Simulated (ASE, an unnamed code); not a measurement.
# Wurtzite SiC, size series (588 atoms): support functions against a reference

Aim: test how closely localised support functions follow the reference on wurtzite SiC, size series (588 atoms), and at what cost. A setting counts as converged where the r.m.s. difference of forces stays under 1 % of the r.m.s. force.

Calculated with the unnamed code; Kohn-Sham DFT, PBE, PAW (set soft_2), plane waves.

Most raw output is cut from this account.

### 1. The starting structure

The cell holds 588 atoms: 294 Si and 294 C. Its edges and angles: a = 21.532 Å, b = 21.532 Å, c = 15.144 Å, α = 90.0°, β = 90.0°, γ = 120.0°. It derives from SiC (wurtzite), repeated 7×7×3. Wurtzite SiC (a = 3.076 Å, c = 5.048 Å), 7 x 7 x 3 conventional cells; every coordinate displaced by a Gaussian of 0.08 Å.

What the set-up can't give: The Brillouin zone is sampled at Γ only, in a cell whose shortest periodic width is 15 Å.

### 2. Plane-wave single point

The first run fixes the reference, at a cutoff of 420 eV.

The input, input.yaml:

```yaml
crystal:
  lattice:
    - [21.532, 0.0, 0.0]
    - [-10.766, 18.64726, 0.0]
    - [0.0, 0.0, 15.144]
  atoms:
    - { symbol: Si, position: [0.00514, 0.0018, 0.00136] }
    - { symbol: C, position: [0.04499, 0.09778, 0.04325] }
    - { symbol: Si, position: [0.04681, 0.0976, 0.16935] }
    - { symbol: C, position: [0.00286, 0.00391, 0.20504] }
    - { symbol: Si, position: [0.00057, 0.00246, 0.32823] }
    - { symbol: C, position: [0.05228, 0.09823, 0.37351] }
    - { symbol: Si, position: [0.05498, 0.10624, 0.50103] }
    - { symbol: C, position: [0.00096, 0.00204, 0.54285] }
    - { symbol: Si, position: [0.00767, 0.00192, 0.67354] }
    - { symbol: C, position: [0.05301, 0.09015, 0.70974] }
    - { symbol: Si, position: [0.04727, 0.09167, 0.83558] }
    - { symbol: C, position: [0.00052, 0.99888, 0.87878] }
    - { symbol: Si, position: [0.0014, 0.14944, 0.00422] }
    - { symbol: C, position: [0.04322, 0.23877, 0.03868] }
    - { symbol: Si, position: [0.04105, 0.23545, 0.17323] }
    - { symbol: C, position: [0.00323, 0.14893, 0.21421] }
    - { symbol: Si, position: [0.99743, 0.14939, 0.33338] }
    - { symbol: C, position: [0.0327, 0.22911, 0.37488] }
    - { symbol: Si, position: [0.04517, 0.23751, 0.51172] }
    - { symbol: C, position: [0.99773, 0.14374, 0.53811] }
    - { symbol: Si, position: [0.00614, 0.15044, 0.66254] }
    - { symbol: C, position: [0.04412, 0.22688, 0.71556] }
    - { symbol: Si, position: [0.04231, 0.23748, 0.82503] }
    - { symbol: C, position: [0.99536, 0.14515, 0.87971] }
    - { symbol: Si, position: [0.00063, 0.28757, 0.99281] }
    - { symbol: C, position: [0.05526, 0.37693, 0.04067] }
    - { symbol: Si, position: [0.03814, 0.37578, 0.17281] }
    - { symbol: C, position: [0.00153, 0.29234, 0.21475] }
    - { symbol: Si, position: [0.99019, 0.28121, 0.3341] }
    - { symbol: C, position: [0.052, 0.38724, 0.3834] }
    - { symbol: Si, position: [0.05458, 0.39058, 0.50995] }
    - { symbol: C, position: [0.0067, 0.28829, 0.54433] }
    [... 550 atom lines left out ...]
    - { symbol: Si, position: [0.90423, 0.95044, 0.50258] }
    - { symbol: C, position: [0.85786, 0.85446, 0.54372] }
    - { symbol: Si, position: [0.85619, 0.85423, 0.65767] }
    - { symbol: C, position: [0.90188, 0.94815, 0.70757] }
    - { symbol: Si, position: [0.90441, 0.95376, 0.8281] }
    - { symbol: C, position: [0.85757, 0.84913, 0.87545] }
kpoints:
  mp_grid: { grid: [1, 1, 1] }
hamiltonian:
  xc: pbe
scf:
  occupations: { method: fixed }
output:
  forces: true
  stress: true
  populations: true
  dos:
    method: { smearing: { sigma: 0.08 } }
    de: 0.1
    projected: { site_lists: { C: [C], Si: [Si] } }
  eigenvalues: true
```

Run with:

```console
$ dft run input.yaml --threads 32 --pin off --max-ram 92160MiB --backend cuda --events-out ev --progress --plain --runs-dir out --max-vram 78GiB
```

The job ended after 8.6 s (1 × NVIDIA GB200 with 32 threads of Arm Neoverse V2, shared host; peak memory 3.5 GiB).

That memory is the host's; the program planned up to 28.1 GiB on the GPU. Forces of this run were stored rounded, and per-atom blocks of the log weren't kept.

Read from the output:

- free energy: -260680.3459 eV
- free energy per atom: -443.3339 eV/atom
- SCF cycles: 8
- pressure: 9.254 GPa
- r.m.s. force component: 2.575 eV/Å
- longest force: 23.56 eV/Å
- Fermi energy: 9.994 eV
- gap (highest filled to lowest empty level): 1.702 eV
- spilling of the projection: 0.01043

The r.m.s. force component of 2.6 eV/Å sets the scale for the differences below.

### 3. Support functions medium

With localised support functions most steps grow linearly with size, though the diagonalisation grows faster unless the density matrix is cut; this run measures error and cost at this size. The level medium gives here a grid of 96×96×72 points and a radius of 3.44 Å.

This step: Kohn-Sham DFT, PBE, PAW (set soft_2), localised support functions (medium) (unnamed code).

input.yaml, the sections that differ from step 2:

```yaml
scf:
  occupations: { method: fixed }
  eigensolver: { kind: { support_functions: { accuracy: medium } } }
  max_iter: 150
output:
  forces: true
  eigenvalues: true
# crystal, kpoints, hamiltonian: as in step 2
```

The job ended after 8.2 s (1 × NVIDIA GB200 with 32 threads; peak memory 1.9 GiB).

That memory is the host's; the program planned up to 10.1 GiB on the GPU.

The program notes that the band table was not solved further than the SCF left it and it switched symmetry off.

Keys that differ from the reference: support_functions.accuracy = "medium" and scf.max_iter = 150.

Forces differ from the reference by 0.52 meV/Å r.m.s., 0.02 % of their size, well within a tolerance of 1 %; the energy by -1.8 meV/atom. The two runs also began from different starting densities, which bears on cycles and time.

### 4. Truncated density matrix

Cutting the density matrix at a range is meant to remove the step that grows fastest with size; it needs a cell with a gap.

This step: Kohn-Sham DFT, PBE, PAW (set soft_2), localised support functions (medium), truncated density matrix (unnamed code).

input.yaml, the sections that differ from step 3:

```yaml
scf:
  occupations: { method: fixed }
  eigensolver:
    kind:
      support_functions: { accuracy: medium, density_matrix: { truncated: {} } }
  max_iter: 150
output:
  forces: true
# crystal, kpoints, hamiltonian: as in step 3
```

Run time: 8 s. Hardware: 1 × NVIDIA GB200 with 32 threads; peak memory 1.8 GiB; 22 s of CPU time.

That memory is the host's; the program planned up to 11 GiB on the GPU.

The program notes that the search for missed states was only partial.

Keys that differ from the reference: support_functions.accuracy = "medium", support_functions.density_matrix.truncated = {} and scf.max_iter = 150.

Forces differ from the reference by 0.51 meV/Å r.m.s., 0.020 % of their size, well within a tolerance of 1 %; the energy by -1.8 meV/atom. The two runs also began from different starting densities, which bears on cycles and time.

### 5. Cost against change

Differences are against the plane-wave reference (Kohn-Sham DFT, PBE, PAW (set soft_2), plane waves), whose r.m.s. force component is 2.58 eV/Å. Energies are set beside the reference only for runs with its functional, potentials and electron count. Times are for 1 × NVIDIA GB200 with 32 threads of Arm Neoverse V2, shared host. The reference's time includes the DOS and the stress, which some other runs skip.

| run | Δ force, r.m.s. (meV/Å) | share of r.m.s. force (%) | Δ energy (meV/atom) | Δ gap (eV) | cycles | time | host memory (GiB) | planned on the GPU (GiB) |
| --- | --- | --- | --- | --- | --- | --- | --- | --- |
| reference | - | - | - | - | 8 | 8.6 s | 3.5 | 28 |
| support functions medium | 0.515 | 0.02 | -1.76 | -1.0e-4 | 10 | 8.2 s | 1.9 | 10 |
| truncated density matrix | 0.513 | 0.0199 | -1.76 | - | 10 | 8 s | 1.8 | 11 |

### 6. The reference in detail

With the settings judged, the reference run is read for its physics.

Length of the force by element:

| element | coordination | atoms | mean length of the force (eV/Å) | spread | least | most |
| --- | --- | --- | --- | --- | --- | --- |
| C | all | 294 | 3.72 | 2.38 | 0.367 | 20.5 |
| Si | all | 294 | 3.83 | 2.36 | 0.384 | 23.6 |

Löwdin charges by element (they lack the spilled electrons, 0.042 e an atom on average):

```csv
element,coordination,atoms,mean charge (e),spread,least,most
C,all,294,-0.994,0.0358,-1.17,-0.891
Si,all,294,1.08,0.0444,0.935,1.20
```

States in the cell by windows of 1 eV, zero at the Fermi level; some projections on atomic orbitals stand beside the total:

```
from (eV)  to (eV)  total    C p  Si p  Si s   C s
      -10       -9   14.4    7.1   3.3   3.4   0.6
       -9       -8  128.3   64.4  21.5  35.7   6.2
       -8       -7  160.9   79.3  27.7  39.5  13.5
       -7       -6  200.7  101.4  52.8  24.0  21.0
       -6       -5  143.8   79.3  40.8  12.1  10.5
       -5       -4  239.3  141.5  69.6  14.9  11.0
       -4       -3  278.3  177.2  78.2  10.2   9.5
       -3       -2  279.8  194.6  68.5   6.4   5.8
       -2       -1  233.6  173.6  48.5   3.5   3.5
       -1        0   83.9   68.7  11.1   0.7   0.9
        0        1    0.9    0.8   0.1   0.0   0.0
        1        2   11.9    2.4   6.1   0.5   0.7
        2        3   96.3   13.6  41.9  10.1  15.0
        3        4  154.7   27.5  66.6  14.0  19.2
        4        5  232.6   37.8  98.4  27.1  27.5
```

The curve was stored every 0.10 eV, coarse against its broadening of 0.08 eV, so these counts are rough.

With fixed occupations the program's Fermi level is the highest filled level; weight inside the gap is the broadening of levels at its edges.

Between -17 and -10 eV lie 588 more states.

Not all projections were asked for or kept, so they needn't add up to the total.

The levels nearest the highest filled one (over half full), pooled over k-points and spins:

| level less the highest filled one (eV) | occupation |
| --- | --- |
| -0.241 | 2 |
| -0.218 | 2 |
| -0.18 | 2 |
| -0.127 | 2 |
| -0.0862 | 2 |
| 0 | 2 |
| 1.70 | 0 |
| 1.73 | 0 |
| 1.82 | 0 |
| 1.85 | 0 |
| 1.89 | 0 |
| 1.99 | 0 |

Mean Löwdin charges: C -0.99, Si +1.08 e (they miss 1.0 % of the electrons, so they add up to more than the cell's charge).

### 7. Local order

Bonds and neighbours are counted at the geometry of the runs.

Density 3.22 g/cm³, 10.34 Å³ an atom.

Pair distribution functions g(r), in bins of 0.2 Å:

| r (Å) | total | C-C | C-Si | Si-Si |
| --- | --- | --- | --- | --- |
| 1.50 | 0.03 | 0.00 | 0.06 | 0.00 |
| 1.70 | 1.01 | 0.00 | 2.02 | 0.00 |
| 1.90 | 2.98 | 0.00 | 5.97 | 0.00 |
| 2.10 | 0.60 | 0.00 | 1.20 | 0.00 |
| 2.30 | 0.02 | 0.00 | 0.03 | 0.00 |
| 2.50 | 0.00 | 0.00 | 0.00 | 0.00 |
| 2.70 | 0.05 | 0.09 | 0.00 | 0.12 |
| 2.90 | 1.26 | 2.45 | 0.06 | 2.49 |
| 3.10 | 3.46 | 6.43 | 0.50 | 6.40 |
| 3.30 | 0.94 | 1.41 | 0.49 | 1.38 |
| 3.50 | 1.25 | 0.04 | 2.46 | 0.04 |
| 3.70 | 1.40 | 0.00 | 2.79 | 0.00 |
| 3.90 | 0.11 | 0.00 | 0.22 | 0.00 |
| 4.10 | 0.16 | 0.23 | 0.07 | 0.25 |
| 4.30 | 1.32 | 1.46 | 1.16 | 1.47 |
| 4.50 | 1.20 | 0.86 | 1.54 | 0.84 |
| 4.70 | 1.06 | 0.04 | 2.06 | 0.07 |
| 4.90 | 0.58 | 0.21 | 0.94 | 0.21 |
| 5.10 | 0.54 | 1.08 | 0.04 | 1.01 |
| 5.30 | 1.62 | 3.20 | 0.02 | 3.26 |
| 5.50 | 1.02 | 1.31 | 0.71 | 1.33 |
| 5.70 | 0.96 | 0.50 | 1.41 | 0.52 |
| 5.90 | 1.29 | 1.92 | 0.68 | 1.85 |
| 6.10 | 1.13 | 1.30 | 0.92 | 1.38 |
| 6.30 | 1.12 | 0.43 | 1.82 | 0.41 |
| 6.50 | 1.10 | 0.05 | 2.17 | 0.03 |
| 6.70 | 0.62 | 0.48 | 0.77 | 0.48 |
| 6.90 | 1.10 | 1.27 | 0.93 | 1.27 |

Bonds by pair of elements; cutoffs follow the first minimum of g(r), held within bounds set by covalent radii, and pairs that aren't listed don't count as bonded (cutoffs were set anew for this text, so counts can differ from the run's own analysis):

| pair A-B | cutoff (Å) | bonds | mean length (Å) | spread (Å) | shortest (Å) | B about A | A about B |
| --- | --- | --- | --- | --- | --- | --- | --- |
| C-Si | 2.28 | 1176 | 1.89 | 0.111 | 1.44 | 4 | 4 |

How many atoms have how many bonded neighbours:

```
element  mean    4
      C     4  294
     Si     4  294
```

Rings of the network by King's shortest-path rule, up to 12 atoms, one path for each pair of neighbours; H, halogens, alkali and alkaline-earth atoms are left out, and the last column divides by all other atoms, bonded or not:

```csv
ring size (atoms),rings,per network atom
6,1134,1.93
```

For some of the pairs, g(r) has its first main peak near 3.08 Å (C-C), 1.88 Å (C-Si) and 3.08 Å (Si-Si). With the cutoffs above, all C atoms have 4 and all Si atoms have 4 bonded neighbours. All rings counted have 6 atoms.

Local excerpt of 18 atoms (numbers count through the whole input) about C254, picked at random; x, y, z are measured from there.

```csv
atom,x,y,z,distance (Å),bonds,Fx,Fy,Fz (eV/Å)
C254,0.00,0.00,0.00,0.00,4,0.58,-0.16,1.26
Si253,-0.02,-1.81,-0.48,1.87,4,-2.63,1.89,-3.66
Si265,-1.58,0.82,-0.62,1.89,4,0.52,1.85,0.41
Si349,1.56,0.91,-0.57,1.89,4,-2.07,0.18,-1.80
Si255,0.06,0.07,1.94,1.95,4,-1.76,-1.33,0.69
C360,1.41,0.85,-2.55,3.04,4,4.00,1.40,1.44
C326,1.44,-2.67,-0.15,3.04,4,3.10,3.65,4.37
C276,-1.48,0.94,-2.49,3.04,4,-2.78,-0.51,-0.27
C350,1.42,2.73,0.00,3.08,4,3.62,-3.01,2.23
Si263,-0.02,-0.01,-3.08,3.09,4,-1.87,-0.79,0.01
C338,3.09,0.10,-0.03,3.09,4,-3.42,-3.83,2.60
C266,-1.58,2.67,-0.02,3.10,4,0.39,-2.83,2.47
C264,-0.06,-1.75,-2.58,3.12,4,2.76,-0.97,2.94
C242,-1.62,-2.67,-0.04,3.12,4,0.42,2.22,1.83
C256,0.08,-1.79,2.56,3.13,4,-1.55,1.10,-0.52
C170,-3.14,0.12,0.15,3.15,4,0.17,-1.29,-5.06
C268,-1.45,0.96,2.66,3.18,4,0.54,-1.24,-0.98
C352,1.58,0.72,2.76,3.26,4,0.40,2.30,-3.33
```

The column of bonds counts only the pairs C-Si within 2.28 Å; other neighbours, such as metal atoms beside each other in a compound, aren't counted, and periodic images can show an atom twice.

### 8. What came out

| Property | Result |
| --- | --- |
| free energy per atom | -443.3339 eV/atom |
| density | 3.219 g/cm³ |
| pressure | 9.254 GPa |
| r.m.s. force component | 2.575 eV/Å |
| gap (highest filled to lowest empty level) | 1.702 eV |
| wall time of the 3 DFT runs | 25 s |

Against plane waves at 420 eV, the forces differ by 0.52 meV/Å (0.02 %) with support functions medium. Differences between support functions and plane waves include what basis error the plane-wave run still has.

Filled and empty levels are parted by 1.70 eV at Γ alone; the mesh holds the band edges only if they fold onto it, so the gap at this level can be narrower or closed, while semilocal functionals tend to narrow gaps against experiment. With the cutoffs above, all C atoms have 4 and all Si atoms have 4 bonded neighbours.

Caveats: The geometry was built by rule, was displaced at random and isn't relaxed at this level: its force components are 2.6 eV/Å r.m.s. The pressure of 9.3 GPa belongs to a cell and atoms that aren't relaxed at this level.

[Logs are printed without paths, hosts, clocks, repeated set-up lines and the standing remarks that a program may print on its own settings, such as how far it seeks lower states.]

[Hosts, paths, dates, database ids (printed as entryN), source tags and the programs' standing remarks are cut or masked in the printed files.]
